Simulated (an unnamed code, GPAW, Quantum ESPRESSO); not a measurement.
# KRb3Cl4 (K on 25 % of the Rb sites, one arrangement): unfolded bands, part 4 of 8

Wanted: the spectral function A(k,E) of KRb3Cl4 (K on 25 % of the Rb sites, one arrangement) along the parent's path.

unnamed code, Quantum ESPRESSO 7.5 and GPAW 26.7.0; DFT, LDA, plane-wave PAW, default files, scalar-relativistic (the session's first sound run).

So far, gap on the k-mesh (eV): step 3 (effective bands, LDA) 5.22; step 4 (Quantum ESPRESSO: self-consistent run) 5.22.

The structure was built from a prototype and need not be the compound's stable phase.

### Step 5. Projected DOS and spectra

Level of this step: DFT, LDA, plane waves, ultrasoft GBRV pseudopotentials, scalar-relativistic (Quantum ESPRESSO).

projwfc.x splits the states by atom and shell, which the spectra need, since each shell has its own cross section.

projwfc.in reads:

```
&projwfc
  prefix = 'pes'
  outdir = './tmp'
  filpdos = 'pes'
  ngauss = 0
  degauss = 0.00735
  DeltaE = 0.05
  Emin = -21.5
  Emax = 20.5
/
```

The run is started by

```bash
$ OMP_NUM_THREADS=1 mpirun -n 8 projwfc.x -in projwfc.in > projwfc.out
```

The log of the run:

```text
[banner, memory and clock lines left out]
Program PROJWFC v.7.5 starts

          URL

     ./tmp/pes.save/

     IMPORTANT: XC functional enforced from input :
     Exchange-correlation= PZ
                           (   1   1   0   0   0   0   0)
     Any further DFT definition will be discarded
     Please, verify this is what you really want

     negative rho (up, down):  4.759E-01 0.000E+00

     Gaussian broadening (read from input): ngauss,degauss=   0    0.007350

     Calling projwave ....
     one sub-group per band group will be used

     linear algebra parallelized on   4 procs

  Problem Sizes
  natomwfc =          108
  nx       =           54
  nbnd     =           85
  nkstot   =           18
  npwx     =         1494
  nkb      =          288

     Atomic states used for projection
     (read from pseudopotential files):

     state #   1: atom   1 (K  ), wfc  1 (l=0 m= 1)
     state #   2: atom   1 (K  ), wfc  2 (l=1 m= 1)
     state #   3: atom   1 (K  ), wfc  2 (l=1 m= 2)
     state #   4: atom   1 (K  ), wfc  2 (l=1 m= 3)
     state #   5: atom   1 (K  ), wfc  3 (l=0 m= 1)
     state #   6: atom   1 (K  ), wfc  4 (l=1 m= 1)
     state #   7: atom   1 (K  ), wfc  4 (l=1 m= 2)
     state #   8: atom   1 (K  ), wfc  4 (l=1 m= 3)
     state #   9: atom   2 (K  ), wfc  1 (l=0 m= 1)
     state #  10: atom   2 (K  ), wfc  2 (l=1 m= 1)
     state #  11: atom   2 (K  ), wfc  2 (l=1 m= 2)
     state #  12: atom   2 (K  ), wfc  2 (l=1 m= 3)
     state #  13: atom   2 (K  ), wfc  3 (l=0 m= 1)
     state #  14: atom   2 (K  ), wfc  4 (l=1 m= 1)
     state #  15: atom   2 (K  ), wfc  4 (l=1 m= 2)
     state #  16: atom   2 (K  ), wfc  4 (l=1 m= 3)
     state #  17: atom   3 (Rb ), wfc  1 (l=0 m= 1)
     state #  18: atom   3 (Rb ), wfc  2 (l=1 m= 1)
     state #  19: atom   3 (Rb ), wfc  2 (l=1 m= 2)
     state #  20: atom   3 (Rb ), wfc  2 (l=1 m= 3)
     state #  21: atom   3 (Rb ), wfc  3 (l=0 m= 1)
     state #  22: atom   3 (Rb ), wfc  4 (l=2 m= 1)
     state #  23: atom   3 (Rb ), wfc  4 (l=2 m= 2)
     state #  24: atom   3 (Rb ), wfc  4 (l=2 m= 3)
     state #  25: atom   3 (Rb ), wfc  4 (l=2 m= 4)
     state #  26: atom   3 (Rb ), wfc  4 (l=2 m= 5)
     state #  27: atom   4 (Rb ), wfc  1 (l=0 m= 1)
     state #  28: atom   4 (Rb ), wfc  2 (l=1 m= 1)
     state #  29: atom   4 (Rb ), wfc  2 (l=1 m= 2)
     state #  30: atom   4 (Rb ), wfc  2 (l=1 m= 3)
     state #  31: atom   4 (Rb ), wfc  3 (l=0 m= 1)
     state #  32: atom   4 (Rb ), wfc  4 (l=2 m= 1)
[...]
state #  69: atom   8 (Rb ), wfc  2 (l=1 m= 2)
     state #  70: atom   8 (Rb ), wfc  2 (l=1 m= 3)
     state #  71: atom   8 (Rb ), wfc  3 (l=0 m= 1)
     state #  72: atom   8 (Rb ), wfc  4 (l=2 m= 1)
     state #  73: atom   8 (Rb ), wfc  4 (l=2 m= 2)
     state #  74: atom   8 (Rb ), wfc  4 (l=2 m= 3)
     state #  75: atom   8 (Rb ), wfc  4 (l=2 m= 4)
     state #  76: atom   8 (Rb ), wfc  4 (l=2 m= 5)
     state #  77: atom   9 (Cl ), wfc  1 (l=0 m= 1)
     state #  78: atom   9 (Cl ), wfc  2 (l=1 m= 1)
     state #  79: atom   9 (Cl ), wfc  2 (l=1 m= 2)
     state #  80: atom   9 (Cl ), wfc  2 (l=1 m= 3)
     state #  81: atom  10 (Cl ), wfc  1 (l=0 m= 1)
     state #  82: atom  10 (Cl ), wfc  2 (l=1 m= 1)
     state #  83: atom  10 (Cl ), wfc  2 (l=1 m= 2)
     state #  84: atom  10 (Cl ), wfc  2 (l=1 m= 3)
     state #  85: atom  11 (Cl ), wfc  1 (l=0 m= 1)
     state #  86: atom  11 (Cl ), wfc  2 (l=1 m= 1)
     state #  87: atom  11 (Cl ), wfc  2 (l=1 m= 2)
     state #  88: atom  11 (Cl ), wfc  2 (l=1 m= 3)
     state #  89: atom  12 (Cl ), wfc  1 (l=0 m= 1)
     state #  90: atom  12 (Cl ), wfc  2 (l=1 m= 1)
     state #  91: atom  12 (Cl ), wfc  2 (l=1 m= 2)
     state #  92: atom  12 (Cl ), wfc  2 (l=1 m= 3)
[...]
state # 101: atom  15 (Cl ), wfc  1 (l=0 m= 1)
     state # 102: atom  15 (Cl ), wfc  2 (l=1 m= 1)
     state # 103: atom  15 (Cl ), wfc  2 (l=1 m= 2)
     state # 104: atom  15 (Cl ), wfc  2 (l=1 m= 3)
     state # 105: atom  16 (Cl ), wfc  1 (l=0 m= 1)
     state # 106: atom  16 (Cl ), wfc  2 (l=1 m= 1)
     state # 107: atom  16 (Cl ), wfc  2 (l=1 m= 2)
     state # 108: atom  16 (Cl ), wfc  2 (l=1 m= 3)

 k =   0.0000000000  0.0000000000  0.0000000000
==== e(   1) =   -23.66202 eV ====
     psi = 0.453*[#   1]+0.452*[#   9]+0.014*[#  25]+0.014*[#  35]+0.014*[#  45]
          +0.014*[#  55]+0.006*[#  21]+0.006*[#  31]+0.006*[#  41]+0.006*[#  51]
          +0.003*[#  22]+0.003*[#  32]+0.003*[#  42]+0.003*[#  52]
    |psi|^2 = 1.000
==== e(   2) =   -23.63205 eV ====
     psi = 0.446*[#   9]+0.446*[#   1]+0.018*[#   5]+0.018*[#  13]+0.009*[#  25]
          +0.009*[#  35]+0.009*[#  45]+0.009*[#  55]+0.006*[#  22]+0.006*[#  32]
          +0.006*[#  42]+0.006*[#  52]+0.002*[#  21]+0.002*[#  31]+0.002*[#  41]
          +0.002*[#  51]
    |psi|^2 = 1.000
==== e(   3) =   -20.65885 eV ====
     psi = 0.405*[#  57]+0.405*[#  67]+0.015*[#  25]+0.015*[#  35]+0.015*[#  45]
          +0.015*[#  55]+0.015*[#  17]+0.015*[#  27]+0.015*[#  37]+0.015*[#  47]
          +0.011*[#  62]+0.011*[#  72]+0.009*[#  21]+0.009*[#  31]+0.009*[#  41]
          +0.009*[#  51]+0.004*[#   5]+0.004*[#  13]+0.001*[#  22]+0.001*[#  32]
          +0.001*[#  42]+0.001*[#  52]
    |psi|^2 = 1.000
==== e(   4) =   -20.58895 eV ====
     psi = 0.399*[#  57]+0.399*[#  67]+0.022*[#  61]+0.022*[#  62]+0.022*[#  71]
          +0.022*[#  72]+0.009*[#  22]+0.009*[#  32]+0.009*[#  42]+0.009*[#  52]
          +0.009*[#  17]+0.009*[#  27]+0.009*[#  37]+0.009*[#  47]+0.009*[#  25]
          +0.009*[#  35]+0.009*[#  45]+0.009*[#  55]
    |psi|^2 = 1.000
==== e(   5) =   -20.44682 eV ====
     psi = 0.215*[#  17]+0.215*[#  27]+0.215*[#  37]+0.215*[#  47]+0.041*[#  65]
          +0.041*[#  75]+0.013*[#  22]+0.013*[#  32]+0.013*[#  42]+0.013*[#  52]

    |psi|^2 = 1.000
==== e(   6) =   -20.43946 eV ====
     psi = 0.208*[#  17]+0.208*[#  27]+0.208*[#  37]+0.208*[#  47]+0.021*[#  57]
          +0.021*[#  67]+0.020*[#  61]+0.020*[#  71]+0.012*[#  62]+0.012*[#  72]
          +0.011*[#   5]+0.011*[#  13]+0.009*[#  22]+0.009*[#  32]+0.009*[#  42]
          +0.009*[#  52]
    |psi|^2 = 1.000
==== e(   7) =   -20.37920 eV ====
     psi = 0.215*[#  17]+0.215*[#  27]+0.215*[#  37]+0.215*[#  47]+0.023*[#  65]
          +0.023*[#  75]+0.015*[#  21]+0.015*[#  31]+0.015*[#  41]+0.015*[#  51]
          +0.008*[#  22]+0.008*[#  32]+0.008*[#  42]+0.008*[#  52]
    |psi|^2 = 1.000
==== e(   8) =   -20.37129 eV ====
     psi = 0.206*[#  17]+0.206*[#  27]+0.206*[#  37]+0.206*[#  47]+0.021*[#  57]
          +0.021*[#  67]+0.013*[#  21]+0.013*[#  31]+0.013*[#  41]+0.013*[#  51]
[...]
+0.001*[#  93]+0.001*[#  97]+0.001*[# 101]+0.001*[# 105]
[...]
+0.004*[#  94]+0.004*[#  98]+0.004*[# 102]+0.004*[# 106]
[...]
+0.004*[#  94]+0.004*[#  98]+0.004*[# 102]+0.004*[# 106]
[...]
+0.003*[#  14]
[...]
+0.004*[#   7]+0.004*[#   8]+0.004*[#  15]+0.004*[#  16]
[...]
+0.004*[#   7]+0.004*[#   8]+0.004*[#  15]+0.004*[#  16]
[...]
+0.001*[#  94]+0.001*[#  98]+0.001*[# 102]+0.001*[# 106]
[...]
+0.001*[#  39]+0.001*[#  49]
[...]
+0.001*[#  39]+0.001*[#  49]
[...]
psi = 0.250*[#  18]+0.250*[#  28]+0.250*[#  38]+0.250*[#  48]
[...]
+0.065*[#  68]
[...]
+0.015*[#  64]+0.015*[#  73]+0.015*[#  74]
[...]
+0.015*[#  64]+0.015*[#  73]+0.015*[#  74]
[...]
+0.039*[#  46]+0.039*[#  56]+0.037*[#  66]+0.037*[#  76]
[...]
+0.007*[#   2]+0.007*[#  10]
[...]
+0.002*[#  12]
[...]
+0.002*[#  12]
[...]
+0.001*[#   4]+0.001*[#  11]+0.001*[#  12]
[...]
+0.001*[#   4]+0.001*[#  11]+0.001*[#  12]
[...]
+0.002*[#  34]+0.002*[#  43]+0.002*[#  53]
[...]
+0.002*[#  34]+0.002*[#  43]+0.002*[#  53]
[...]
+0.060*[# 108]+0.011*[#  66]+0.011*[#  76]
[...]
+0.001*[#  14]
[...]
+0.002*[#  19]+0.002*[#  29]+0.002*[#  40]+0.002*[#  50]
[...]
+0.002*[#  19]+0.002*[#  29]+0.002*[#  40]+0.002*[#  50]
[...]
+0.062*[# 108]
[...]
+0.125*[#  98]+0.125*[# 102]+0.125*[# 106]
[...]
+0.062*[# 108]
[...]
+0.003*[#  17]+0.003*[#  27]+0.003*[#  37]+0.003*[#  47]
[...]
+0.003*[#  17]+0.003*[#  27]+0.003*[#  37]+0.003*[#  47]
[...]
+0.013*[#  57]+0.013*[#  67]+0.006*[#   1]+0.006*[#   9]
[...]
+0.002*[#  27]+0.002*[#  37]+0.002*[#  47]
[...]
+0.002*[#  27]+0.002*[#  37]+0.002*[#  47]
[...]
+0.003*[#  27]+0.003*[#  37]+0.003*[#  47]
[...]
+0.026*[#  24]+0.026*[#  43]
[...]
psi = 0.229*[#  36]+0.229*[#  56]+0.229*[#  26]+0.229*[#  46]
[...]
k =   0.0000000000  0.0000000000  0.2500000000
[...]
+0.002*[#  42]+0.002*[#  52]
[...]
+0.002*[#   6]+0.002*[#  14]
[...]
+0.005*[#  48]
[...]
+0.002*[#  49]
[...]
+0.002*[#  49]
[...]
+0.001*[#  70]
[...]
+0.001*[# 101]+0.001*[# 105]
[...]
+0.002*[# 101]+0.002*[# 105]
[...]
+0.002*[# 101]+0.002*[# 105]
[...]
+0.025*[#  39]+0.025*[#  49]
[...]
+0.025*[#  39]+0.025*[#  49]
[...]
+0.002*[#  39]+0.002*[#  49]
[...]
+0.002*[#  39]+0.002*[#  49]
[...]
+0.001*[# 101]+0.001*[# 105]
[...]
+0.002*[#  42]+0.002*[#  52]
[...]
k =   0.0000000000  0.0000000000 -0.5000000000
[...]
+0.003*[#  29]+0.003*[#  50]+0.003*[#  69]+0.003*[#  70]
[...]
+0.003*[#  29]+0.003*[#  50]+0.003*[#  69]+0.003*[#  70]
[...]
+0.006*[#  62]
[...]
+0.002*[#  11]+0.002*[#  12]
[...]
+0.002*[#  11]+0.002*[#  12]
[...]
+0.030*[#  52]+0.019*[#  13]+0.019*[#  31]+0.019*[#  51]+0.015*[# 
[... cut ...]

[...]
+0.001*[#   8]+0.001*[#  15]+0.001*[#  16]
[...]
+0.002*[#  15]+0.002*[#  16]
[...]
+0.001*[# 105]
[...]
+0.002*[#  97]+0.002*[# 101]+0.002*[# 105]
[...]
+0.001*[#  52]
[...]
+0.001*[# 104]+0.001*[# 107]+0.001*[# 108]
[...]
+0.001*[#  97]+0.001*[# 101]+0.001*[# 105]
[...]
+0.002*[#  21]+0.002*[#  31]+0.002*[#  41]+0.002*[#  51]
[...]
+0.001*[#  15]+0.001*[#  16]
[...]
+0.001*[#  24]+0.001*[#  34]+0.001*[#  43]+0.001*[#  53]
[...]
+0.001*[#  97]+0.001*[# 101]+0.001*[# 105]
[...]
+0.001*[# 102]+0.001*[# 106]
[...]
+0.001*[# 101]+0.001*[# 105]+0.001*[#   6]+0.001*[#  14]
[...]
+0.001*[#  53]
[...]
+0.003*[#  48]+0.001*[#  65]+0.001*[#  75]
[...]
+0.001*[#  60]+0.001*[#  69]+0.001*[#  70]
[...]
+0.002*[#  93]+0.002*[#  97]+0.002*[# 101]+0.002*[# 105]
[...]
+0.001*[#  62]+0.001*[#  72]
[...]
+0.002*[#  93]+0.002*[#  97]+0.002*[# 101]+0.002*[# 105]
[...]
+0.001*[# 105]
[...]
+0.002*[#   1]+0.002*[#   9]
    |psi|^2 = 0.998
==== e(  42) =     2.29240 eV ====
     psi = 0.088*[#  78]+0.088*[#  82]+0.088*[#  86]+0.088*[#  90]+0.088*[#  94]
[...]
+0.001*[#  67]
    |psi|^2 = 0.999
==== e(  43) =     2.29789 eV ====
     psi = 0.091*[#  78]+0.091*[#  82]+0.091*[#  86]+0.091*[#  90]+0.091*[#  94]
[...]
+0.001*[#   1]
    |psi|^2 = 0.999
==== e(  44) =     2.31441 eV ====
     psi = 0.050*[#  79]+0.050*[#  80]+0.050*[#  83]+0.050*[#  84]+0.050*[#  87]
[...]
+0.002*[#  27]+0.002*[#  37]+0.002*[#  47]
    |psi|^2 = 0.998
==== e(  45) =     2.37134 eV ====
     psi = 0.042*[#  79]+0.042*[#  80]+0.042*[#  83]+0.042*[#  84]+0.042*[#  87]
[...]
|psi|^2 = 0.997
==== e(  46) =     2.41731 eV ====
     psi = 0.076*[#  78]+0.076*[#  82]+0.076*[#  86]+0.076*[#  90]+0.076*[#  94]
[...]
+0.001*[#  48]
    |psi|^2 = 0.999
==== e(  47) =     2.44551 eV ====
     psi = 0.046*[#  78]+0.046*[#  82]+0.046*[#  86]+0.046*[#  90]+0.046*[#  94]
[...]
+0.001*[#  22]+0.001*[#  32]+0.001*[#  42]+0.001*[#  52]
    |psi|^2 = 0.992
==== e(  48) =     2.50999 eV ====
     psi = 0.063*[#  78]+0.063*[#  82]+0.063*[#  86]+0.063*[#  90]+0.063*[#  94]
[...]
+0.001*[#  42]+0.001*[#  52]
    |psi|^2 = 0.992
==== e(  49) =     2.51620 eV ====
     psi = 0.050*[#  79]+0.050*[#  80]+0.050*[#  83]+0.050*[#  84]+0.050*[#  87]
[...]
+0.050*[#  99]+0.050*[# 100]+0.050*[# 103]+0.050*[# 104]+0.050*[# 107]
          +0.050*[# 108]+0.014*[#  21]+0.014*[#  31]+0.014*[#  41]+0.014*[#  51]
          +0.010*[#   5]+0.010*[#  13]+0.005*[#  25]+0.005*[#  35]+0.005*[#  45]
          +0.005*[#  55]+0.004*[#  78]+0.004*[#  82]+0.004*[#  86]+0.004*[#  90]
          +0.004*[#  94]+0.004*[#  98]+0.004*[# 102]+0.004*[# 106]+0.003*[#  22]
          +0.003*[#  32]+0.003*[#  42]+0.003*[#  52]+0.002*[#   7]+0.002*[#   8]
          +0.002*[#  15]+0.002*[#  16]+0.002*[#   6]+0.002*[#  14]+0.002*[#  17]
          +0.002*[#  27]+0.002*[#  37]+0.002*[#  47]+0.002*[#  24]+0.002*[#  34]
          +0.002*[#  43]+0.002*[#  53]+0.001*[#   1
```

This step gave:

| Item | Value |
| --- | --- |
| gap from the DOS mesh | 5.221 eV |
| share of occupied states in no projected shell | 0.0019 of the occupied states in the window |

[end of part 4 of 8]

[Logs are printed without paths, hosts, clocks, repeated set-up lines and the standing remarks that a program may print on its own settings, such as how far it seeks lower states.]

[Hosts, paths, dates, database ids (printed as entryN), source tags and the programs' standing remarks are cut or masked in the printed files.]

[Maps of the electrostatic potential energy from the unnamed code leave out the sawtooth potential of an applied field or a dipole correction, so their vacuum need not be flat; work functions include it.]
